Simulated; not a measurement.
# Simulated STM of Cl-GeGe-Cl chair, 3 layers, AA

Wanted: filled- and empty-state images of Cl-GeGe-Cl chair, 3 layers, AA.

Main program and level: unnamed code; plane-wave DFT, r2SCAN-D4, built-in PAW, in the first sound run; inputs show where later runs differ.

## Step 1: The starting structure

The cell holds 12 atoms: 6 Cl and 6 Ge. Cell: a = 3.960 Å, b = 3.960 Å, c = 74.820 Å, α = 90.0°, β = 90.0°, γ = 120.0°. Vacuum lies along c.

## Step 2: Relaxing the slab

The starting cell is a guess, so the in-plane lattice and the atoms are relaxed first, with the slab cut off from its images along the normal.

The input, input.yaml:

```yaml
crystal:
  lattice:
    - [3.96, 0.0, 0.0]
    - [-1.98, 3.429460599, 0.0]
    - [0.0, 0.0, 74.8200000003]
  atoms:
    - { symbol: Cl, position: [0.6666666667, 0.3333333333, 0.3535151029] }
    - { symbol: Ge, position: [0.6666666667, 0.3333333333, 0.3831863138] }
    - { symbol: Ge, position: [0.3333333333, 0.6666666667, 0.3938786421] }
    - { symbol: Cl, position: [0.3333333333, 0.6666666667, 0.423549853] }
    - { symbol: Cl, position: [0.6666666667, 0.3333333333, 0.464982625] }
    - { symbol: Ge, position: [0.6666666667, 0.3333333333, 0.4946538359] }
    - { symbol: Ge, position: [0.3333333333, 0.6666666667, 0.5053461641] }
    - { symbol: Cl, position: [0.3333333333, 0.6666666667, 0.535017375] }
    - { symbol: Cl, position: [0.6666666667, 0.3333333333, 0.576450147] }
    - { symbol: Ge, position: [0.6666666667, 0.3333333333, 0.6061213579] }
    - { symbol: Ge, position: [0.3333333333, 0.6666666667, 0.6168136862] }
    - { symbol: Cl, position: [0.3333333333, 0.6666666667, 0.6464848971] }
  periodic: [true, true, false]
kpoints:
  mp_grid: { grid: [8, 8, 1] }
hamiltonian:
  xc: r2scan
  dispersion: d4
scf:
  occupations: { method: fermi_dirac, width: 0.05 }
  convergence: { dr2_threshold: 1.0e-09 }
relax:
  f_tol: 0.015
  max_steps: 90
  cell: {}
output:
  write_potential: true
  write_density: true
  volumetric_format: npy
```

Started as:

```sh
$ dft run input.yaml --threads 4 --pin off --max-ram 12288MiB --backend cpu --events-out ev --progress --plain --runs-dir out
```

Numbers of over 12 decimals in the logs are rounded to 6 here.

Log:

```text
Warning: relax.cell: scf.convergence.dr2_threshold = 1e-9 eV is looser than the 1.17775642098e-10 eV advised for a relaxation that steers and ends on the stress (1e-10 eV for each atom of the cell: 12, times the square of relax.cell.stress_2d_tol = 0.05 N/m over 31.9 Å (the atoms' height at the walk's start and 5 Å past either face), 1.566e-2 GPa, over a crystal's default 0.05). What an SCF threshold leaves in a stress goes as its square root, and in the free energy as the threshold itself, and one threshold admits the most on a small cell: [figures from the program's tests cut] Set scf.convergence.dr2_threshold to 1.17775642098e-10 eV or tighter. [rest of the remark cut]
Engine: dft, aarch64-unknown-linux-gnu
Pseudopotentials: kind: paw
Pseudopotential: Cl, paw, valence charge 7, recommended cutoff 500 eV (meta_gga), Cl.paw
Pseudopotential: Ge, paw, valence charge 14, recommended cutoff 500 eV (meta_gga), Ge.paw
Functional definition: r2SCAN
  parameter k0 = 0.174
  parameter k1 = 0.065
  parameter a1 = 4.9479
  exchange = r2scan_x(k0 = k0, k1 = k1, a1 = a1)
  correlation = r2scan_c
Crystal: 12 atoms, lattice volume = 1016.105 Å³
Basis set: ecut = 500 eV, 25767 PW (Γ), exchange–correlation on 120×120×2304 points (64 copies of the dense FFT grid, shifted against one another)
Bands: 76, of which v1, the nominal top of the filled ones, is band 63 counted from 1 (62 counted from 0)
Symmetry: 12 space group operations
Space group: P-3m1 (ITA 164), of the structure as read, at distance tolerance 1.0e-4 Å
k-points: 10 of 64
Non-local potential: Cl, projectors of the file, l = 0: 2, l = 1: 2, l = 2: 2
Non-local potential: Ge, projectors of the file, l = 0: 2, l = 1: 2, l = 2: 3, l = 3: 1
PAW form: soft (Blöchl's): semilocal exchange-correlation on the pseudo side does not see the compensation charge
PAW frozen core: Cl, regenerated for the run's functional (the file was generated under x = pbe(κ = 0.804, μ = 0.219515), c = pbe(β = 0.066725))
PAW frozen core: Ge, regenerated for the run's functional (the file was generated under x = pbe(κ = 0.804, μ = 0.219515), c = pbe(β = 0.066725))
PAW one-centre angular grid: Cl, 302 points (default); XC on 160 Gauss nodes
PAW one-centre angular grid: Ge, 590 points (default); XC on 160 Gauss nodes
Initial density: superposition of atomic densities (neutral atoms: chi_scale 0, normalization atom), corrected by the library's trained network
Initial wavefunctions: pseudopotential atomic-orbital guess
Functional: x = r2scan, c = r2scan; τ floored in thin density (d = 2e-4 eV/Å³)
SCF iter   1: F=—  HF=-32326.568772 eV  |F-HF|=—  |Δ(HF+E_count)|=         —  Δρ=3.74e-3  dr2=1.23e-1  dr2_τ=7.43e-2  ethr=1.77e-3  ⟨swp⟩=11.0  Hψ=3852  notcnv=0  defer=9
preconditioner: auto → Resta (q_TF=auto, 1.927 Å⁻¹)  ε∞=1.8  [insulator: Δε(μ)=1.200 eV  Ē_g=10.577 eV  σ=0.050 eV  W_gap=1.00  n_scr=134 (ndim 8)  ℏωp=9.5 eV  f_vac=0.671  D(μ)=0.00/eV (n_scr^D=0)  ε∞_Penn≈1.8  vacuum switching on, ρ_ref=8.1e-3 e/Å³]
SCF iter   2: F=—  HF=-32326.622007 eV  |F-HF|=—  |Δ(HF+E_count)|=   5.32e-2  Δρ=1.50e-3  dr2=2.85e-2  dr2_τ=2.25e-3  ethr=9.76e-5  ⟨swp⟩=3.7  Hψ=1830  notcnv=0  defer=46
SCF iter   3: F=—  HF=-32326.618647 eV  |F-HF|=—  |Δ(HF+E_count)|=   3.36e-3  Δρ=9.00e-4  dr2=5.36e-3  dr2_τ=1.37e-4  ethr=2.26e-5  ⟨swp⟩=3.3  Hψ=1635  notcnv=0  defer=46
SCF iter   4: F=—  HF=-32326.620409 eV  |F-HF|=—  |Δ(HF+E_count)|=   1.76e-3  Δρ=4.32e-4  dr2=6.33e-3  dr2_τ=1.25e-4  ethr=4.26e-6  ⟨swp⟩=3.1  Hψ=1463  notcnv=0  defer=46
SCF iter   5: F=—  HF=-32326.619656 eV  |F-HF|=—  |Δ(HF+E_count)|=   7.53e-4  Δρ=9.63e-5  dr2=8.65e-5  dr2_τ=7.76e-6  ethr=4.26e-6  ⟨swp⟩=2.5  Hψ=855  notcnv=0  defer=46
SCF iter   6: F=—  HF=-32326.619682 eV  |F-HF|=—  |Δ(HF+E_count)|=   2.62e-5  Δρ=2.79e-5  dr2=7.99e-6  dr2_τ=5.31e-7  ethr=6.86e-8  ⟨swp⟩=3.2  Hψ=1590  notcnv=0  defer=46
SCF iter   7: F=—  HF=-32326.620139 eV  |F-HF|=—  |Δ(HF+E_count)|=   4.57e-4  Δρ=1.07e-5  dr2=1.15e-6  dr2_τ=5.58e-8  ethr=6.34e-9  ⟨swp⟩=3.2  Hψ=1420  notcnv=0  defer=46
SCF iter   8: F=—  HF=-32326.620142 eV  |F-HF|=—  |Δ(HF+E_count)|=   2.40e-6  Δρ=2.05e-6  dr2=3.90e-8  dr2_τ=1.65e-9  ethr=9.14e-10  ⟨swp⟩=2.6  Hψ=1172  notcnv=0  defer=46
SCF iter   9: F=—  HF=-32326.620142 eV  |F-HF|=—  |Δ(HF+E_count)|=   1.36e-7  Δρ=5.43e-7  dr2=6.82e-9  dr2_τ=2.87e-10  ethr=3.10e-11  ⟨swp⟩=3.0  Hψ=1552  notcnv=0  defer=46
SCF iter  10: F=-32326.620142 eV  HF=-32326.620142 eV  |F-HF|=2.51e-9  |Δ(HF+E_count)|=  1.82e-11  Δρ=1.35e-7  dr2=1.97e-10  dr2_τ=1.21e-11  ethr=1.00e-12  ⟨swp⟩=8.5  Hψ=5874  notcnv=0
SCF 1 converged in 10 iterations: F = -32326.620142 eV  dr2 = 1.97e-10
  greatest PAW one-centre occupation: 0.998 electrons in one spin orbital (limit 2), on the Ge atom at site 10 (counted from 0), in its partial waves of l = 2
relax step   1: F+E_penalty+E_count = -32326.62014174 eV  Δ(F+E_penalty+E_count) = +0.000e0 eV  max|allowed force component| = 1.037e0 eV/Å  Δτ_max = 0.0000 Å  P = +5.811 N/m  Ω = 1016.105 Å³  fix = [c, alpha, beta]  reactions: c +0.000 N/m  (10 SCF iters, accepted)
Crystal: 12 atoms, lattice volume = 1081.204 Å³
Basis set: ecut = 500 eV, 27615 PW (Γ), exchange–correlation on 120×120×2304 points (64 copies of the dense FFT grid, shifted against one another)
Initial density: handed on by an earlier stage of this run
Initial wavefunctions: those handed on with the density
iter 1 solved again at ethr=2.67e-4 eV; its pass at ethr=3.10e-3 eV (dr2=3.36e-1 eV) is discarded
SCF iter   1: F=—  HF=-32325.447434 eV  |F-HF|=—  |Δ(HF+E_count)|=         —  Δρ=6.87e-3  dr2=3.46e-1  dr2_τ=1.93e0  ethr=2.67e-4  ⟨swp⟩=4.4  Hψ=4607  notcnv=0  defer=1
preconditioner: auto → LDOS  [insulator: Δε(μ)=0.424 eV  Ē_g=10.833 eV  σ=0.050 eV  W_gap=0.97  n_scr=146 (ndim 8)  ℏωp=9.2 eV  f_vac=0.686  D(μ)=0.07/eV (n_scr^D=2)  ε∞_Penn≈1.7  β→1.0]
SCF iter   2: F=—  HF=-32327.074495 eV  |F-HF|=—  |Δ(HF+E_count)|=    1.63e0  Δρ=4.36e-3  dr2=3.57e-1  dr2_τ=1.55e-2  ethr=2.67e-4  ⟨swp⟩=5.3  Hψ=1728  notcnv=0  defer=12
preconditioner: auto → Resta (q_TF=auto, 1.907 Å⁻¹)  ε∞=1.7  [insulator: Δε(μ)=0.459 eV  Ē_g=10.736 eV  σ=0.050 eV  W_gap=0.98  n_scr=146 (ndim 8)  ℏωp=9.2 eV  f_vac=0.684  D(μ)=0.04/eV (n_scr^D=0)  ε∞_Penn≈1.7  vacuum switching on, ρ_ref=8.4e-3 e/Å³  β→0.5]
SCF iter   3: F=—  HF=-32326.950048 eV  |F-HF|=—  |Δ(HF+E_count)|=   1.24e-1  Δρ=1.79e-3  dr2=2.08e-2  dr2_τ=5.62e-4  ethr=2.67e-4  ⟨swp⟩=3.5  Hψ=1267  notcnv=0  defer=46
SCF iter   4: F=—  HF=-32326.953116 eV  |F-HF|=—  |Δ(HF+E_count)|=   3.07e-3  Δρ=5.52e-4  dr2=1.02e-2  dr2_τ=5.66e-4  ethr=1.65e-5  ⟨swp⟩=3.0  Hψ=1387  notcnv=0  defer=46
[...]
relax step   8: F+E_penalty+E_count = -32327.09080509 eV  Δ(F+E_penalty+E_count) = -6.571e-6 eV  max|allowed force component| = 2.321e-3 eV/Å  Δτ_max = 0.0014 Å  P = +0.007 N/m  Ω = 1084.583 Å³  energy of the carried Pulay correction = -4.213e-5 eV  fix = [c, alpha, beta]  reactions: c +0.000 N/m  (7 SCF iters, accepted)
iter 1 solved again at ethr=2.02e-7 eV; its pass at ethr=3.10e-3 eV (dr2=2.54e-4 eV) is discarded
SCF iter   1: F=—  HF=-32327.090292 eV  |F-HF|=—  |Δ(HF+E_count)|=         —  Δρ=5.84e-6  dr2=1.23e-8  dr2_τ=2.76e-9  ethr=2.02e-7  ⟨swp⟩=5.1  Hψ=6787  notcnv=0
eigensolver tolerance schedule: the retry pair's looser diagonalisation over-reported the residual by 20742.54 of it (diagonalisation noise at an unbounded share of the residual, at the tolerance the schedule requests for it); recorded, not acted on — ethr = c·dr2/N_el stays at c = 1.0e-1
preconditioner: auto → Resta (q_TF=auto, 1.906 Å⁻¹)  ε∞=1.7  [insulator: Δε(μ)=0.629 eV  Ē_g=10.773 eV  σ=0.050 eV  W_gap=1.00  n_scr=146 (ndim 8)  ℏωp=9.2 eV  f_vac=0.688  D(μ)=0.01/eV (n_scr^D=0)  ε∞_Penn≈1.7  vacuum switching on, ρ_ref=8.4e-3 e/Å³]
SCF iter   2: F=—  HF=-32327.090821 eV  |F-HF|=—  |Δ(HF+E_count)|=   5.29e-4  Δρ=2.97e-6  dr2=6.85e-9  dr2_τ=1.58e-8  ethr=9.73e-12  ⟨swp⟩=5.3  Hψ=2933  notcnv=0
SCF iter   3: F=—  HF=-32327.090835 eV  |F-HF|=—  |Δ(HF+E_count)|=   1.43e-5  Δρ=1.97e-6  dr2=1.32e-9  dr2_τ=6.63e-9  ethr=5.44e-12  ⟨swp⟩=3.0  Hψ=1583  notcnv=0
iter 4 met the thresholds in force, and the SCF goes on: an eigenvalue changes by 2.03 meV, over its tolerance of 1.02 meV (output.eigenvalues, Limitations)
SCF iter   4: F=-32327.090856 eV  HF=-32327.090856 eV  |F-HF|=2.83e-7  |Δ(HF+E_count)|=   2.04e-5  Δρ=1.86e-7  dr2=1.41e-10  dr2_τ=7.50e-11  ethr=1.00e-12  ⟨swp⟩=19.5  Hψ=6037  notcnv=0
iter 5 met the thresholds in force, and the SCF goes on: an eigenvalue changes by 1.55 meV, over its tolerance of 1.05 meV (output.eigenvalues, Limitations)
SCF iter   5: F=-32327.090856 eV  HF=-32327.090856 eV  |F-HF|=2.43e-8  |Δ(HF+E_count)|=   2.59e-7  Δρ=6.49e-8  dr2=5.46e-11  dr2_τ=5.17e-12  ethr=1.00e-12  ⟨swp⟩=6.6  Hψ=4174  notcnv=0
Mixer restart at iter 5: flushing history
SCF iter   6: F=-32327.090856 eV  HF=-32327.090856 eV  |F-HF|=5.93e-10  |Δ(HF+E_count)|=   2.27e-8  Δρ=8.19e-8  dr2=4.11e-10  dr2_τ=5.29e-12  ethr=1.00e-12  ⟨swp⟩=7.4  Hψ=4343  notcnv=0
SCF 9 converged in 6 iterations: F = -32327.090856 eV  dr2 = 4.11e-10
relax step   9: F+E_penalty+E_count = -32327.09085605 eV  Δ(F+E_penalty+E_count) = -5.095e-5 eV  max|allowed force component| = 2.313e-3 eV/Å  Δτ_max = 0.0000 Å  P = +0.007 N/m  Ω = 1084.583 Å³  fix = [c, alpha, beta]  reactions: c +0.000 N/m  stress off target by 7.16e-3 N/m on what of the cell is left free  SCF on the basis re-selected at this cell (its energy is not comparable with the rows above)  (6 SCF iters)
basis re-selected at this cell: Δ(F+E_penalty+E_count) = -5.095e-5 eV, ΔP = +0.000 N/m vs the last step (what re-selecting the basis moved, of the pressure what is left beyond the Pulay correction that the steps carried, after the strain that the cell walked since its last selection, with what the two solves' SCF thresholds leave and, on support functions, any second-order correction that the steps lacked; it is no m [...]
WARN: The output density's exchange-correlation potential varies sharply where the density is thin. Do not read a vacuum level from v_tot or v_xc, or from such a field of the output density. On a cell that repeats whose density bears no net charge and no dipole along the vacuum's axis use v_es (v_loc + v_h of the components); under efield.dipole_correction with no amplitude use v_es + v_field, which holds any externa [...]
SCF converged after 6 iterations
an eigenvalue changed by more than its tolerance at an iteration that met the thresholds in force, so the SCF went on 2 times, its first undamped step at iteration 5: the last check found none over its tolerance
Free energy (F): -32327.090856 eV
Harris-Foulkes:  -32327.090856 eV  (|F-HF|=5.93e-10)
Internal energy: -32327.090705 eV  (E = F + TS)
E sigma→0 (E₀):  -32327.090781 eV
Entropy (-TS):   -0.000151 eV (-0.013 meV/atom)
Fermi energy:    -5.993266 eV
--- Per-component energies (eV) ---
  E_band       = -2726.270712
  E_kinetic    = 1624.457965
  E_local      = -1124595.178966  (includes V_loc(G=0)·N_el)
  E_nonlocal   = 2692.507150
  E_hartree    = 560310.858630
  E_xc         = -1034.163758
  E_vxc        = -1210.248896  (∫ρ·V_xc dr)
  E_paw        = -16204.474223  (= ΣΔE_a)
  E_vpaw       = -1926.277526  (= ΣTr[D̂ρ^β])
  E_aug_tail   = 0.000329  (compensation charges beyond the density's cutoff)
  E_vtau       = 66.766391  (kinetic-family band-sum trace: ∫τ·v_τ [+ j·A + Jᵃ·Aᵃ] dr)
  E_ewald      = 544887.114168
  E_disp       = -0.878965  (pairwise vdW)
  E_core_change = -7.333035  (= ΣΔE_core)
  E_smearing   = -0.000151  (= −TS)
  E_closure    = 0.000000  (closes the sum)
  Σ components = -32327.090856   (vs F -32327.090856, Δ=0.00e0)
--- Forces (eV/Å), atoms counted from 1 ---
  atom   1  Cl    -0.00000000    -0.00000000    -0.00139862
  atom   2  Ge     0.00000000     0.00000000     0.00066235
  atom   3  Ge     0.00000000    -0.00000000    -0.00142249
  atom   4  Cl     0.00000000     0.00000000     0.00231317
  atom   5  Cl    -0.00000000    -0.00000000    -0.00209234
  atom   6  Ge    -0.00000000     0.00000000     0.00105988
  atom   7  Ge     0.00000000    -0.00000000    -0.00105988
  atom   8  Cl     0.00000000     0.00000000     0.00209234
  atom   9  Cl    -0.00000000    -0.00000000    -0.00231317
  atom  10  Ge    -0.00000000     0.00000000     0.00142249
  atom  11  Ge     0.00000000    -0.00000000    -0.00066235
  atom  12  Cl     0.00000000     0.00000000     0.00139862
  max |Σ_I F_I| component: 1.91e-17 eV/Å
--- 2D stress c σ (N/m, compression-positive) ---
        0.007160      -0.000000      -0.000000
        0.000000       0.007160       0.000000
       -0.000000       0.000000       0.000000
  P = ½ c Tr σ = 0.0072 N/m
--- Band table (eV; the first three rows and the last of 10) ---
  k-point 0: bands = [... 59 lower, -6.3381, -6.3381, -6.3183, -6.3183, -5.6893, -5.6844, -5.6839, -4.1532, ... 9 higher]
  k-point 1: bands = [... 59 lower, -7.5225, -6.6067, -6.5733, -6.5463, -4.4331, -4.4262, -4.4228, -3.9276, ... 9 higher]
  k-point 2: bands = [... 59 lower, -8.3334, -7.0269, -6.9756, -6.9317, -4.2137, -4.1872, -4.1703, -3.5263, ... 9 higher]
  k-point 9: bands = [... 59 lower, -8.8145, -8.2636, -8.1417, -8.0349, -2.5067, -2.3849, -2.2645, -2.0893, ... 9 higher]
  the weakly bound empty levels are not read free of the cell's end (no_gap_told)
--- Relaxed structure (7 steps of the walk, 7 accepted, 2 SCFs on fresh bases) ---
  F+E_penalty+E_count = -32327.09085605 eV   max|allowed force component| = 2.313e-3 eV/Å   (the final SCF, on the basis selected at the relaxed cell)
  cell:  # Å, volume = 1084.5832 Å³
    - [4.091262, 0.0, 0]
    - [-2.045631, 3.543137, 0]
    - [0, 0, 74.8200000003]
  atoms:
    - { symbol: Cl, position: [0.666667, 0.333333, 0.362012] }
    - { symbol: Ge, position: [0.666667, 0.333333, 0.390873] }
    - { symbol: Ge, position: [0.333333, 0.666667, 0.400113] }
    - { symbol: Cl, position: [0.333333, 0.666667, 0.428981] }
    - { symbol: Cl, position: [0.666667, 0.333333, 0.466517] }
    - { symbol: Ge, position: [0.666667, 0.333333, 0.495384] }
    - { symbol: Ge, position: [0.333333, 0.666667, 0.504616] }
    - { symbol: Cl, position: [0.333333, 0.666667, 0.533483] }
    - { symbol: Cl, position: [0.666667, 0.333333, 0.571019] }
    - { symbol: Ge, position: [0.666667, 0.333333, 0.599887] }
    - { symbol: Ge, position: [0.333333, 0.666667, 0.609127] }
    - { symbol: Cl, position: [0.333333, 0.666667, 0.637988] }
```

The job ended after 5.3 min (4 threads of Arm Neoverse V2, shared host; peak memory 4.5 GiB; 21 min of CPU time).

Relaxation path:

| step | energy less that of the first step (eV) | largest force component (eV/Å) | volume (Å³) |
| --- | --- | --- | --- |
| 1 | 0.0000 | 1.0371 | 1016.11 |
| 2 | -0.3320 | 0.5303 | 1081.20 |
| 3 | -0.4393 | 0.1123 | 1090.01 |
| 4 | -0.4558 | 0.0551 | 1087.20 |
| 5 | -0.4663 | 0.0369 | 1083.15 |
| 6 | -0.4665 | 0.0149 | 1083.80 |
| 7* | -0.4707 | 0.0148 | 1083.80 |
| 8 | -0.4707 | 0.0023 | 1084.58 |
| 9* | -0.4707 | 0.0023 | 1084.58 |

Relaxation steps marked * repeat the geometry before them on a plane-wave basis chosen anew for their cell, so energy and pressure can jump there.

The run keeps the 12 symmetry operations that it works with, so distortions that break them were not tested.

| cell as run | before | after | change |
| --- | --- | --- | --- |
| a (Å) | 3.960 | 4.091 | +3.3 % |
| b (Å) | 3.960 | 4.091 | +3.3 % |

The atoms that moved most (Å, along periodic axes as changes of fractional coordinates times the final cell, across vacuum about the mean position):

| atom | dx | dy | dz | length |
| --- | --- | --- | --- | --- |
| Cl12 | 0.000 | 0.000 | -0.636 | 0.636 |
| Cl1 | 0.000 | 0.000 | 0.636 | 0.636 |
| Ge11 | 0.000 | 0.000 | -0.575 | 0.575 |
| Ge2 | 0.000 | 0.000 | 0.575 | 0.575 |
| Ge3 | 0.000 | 0.000 | 0.466 | 0.466 |
| Ge10 | 0.000 | 0.000 | -0.466 | 0.466 |
| Cl9 | 0.000 | 0.000 | -0.406 | 0.406 |
| Cl4 | 0.000 | 0.000 | 0.406 | 0.406 |

This step gave:

* energy at zero smearing: -32327.0908 eV

The lattice constant a goes from 3.960 to 4.091 Å.

[end of part 1 of 3]

[Logs are printed without paths, hosts, clocks, repeated set-up lines and the standing remarks that a program may print on its own settings, such as how far it seeks lower states.]

[Hosts, paths, dates, database ids (printed as entryN), source tags and the programs' standing remarks are cut or masked in the printed files.]
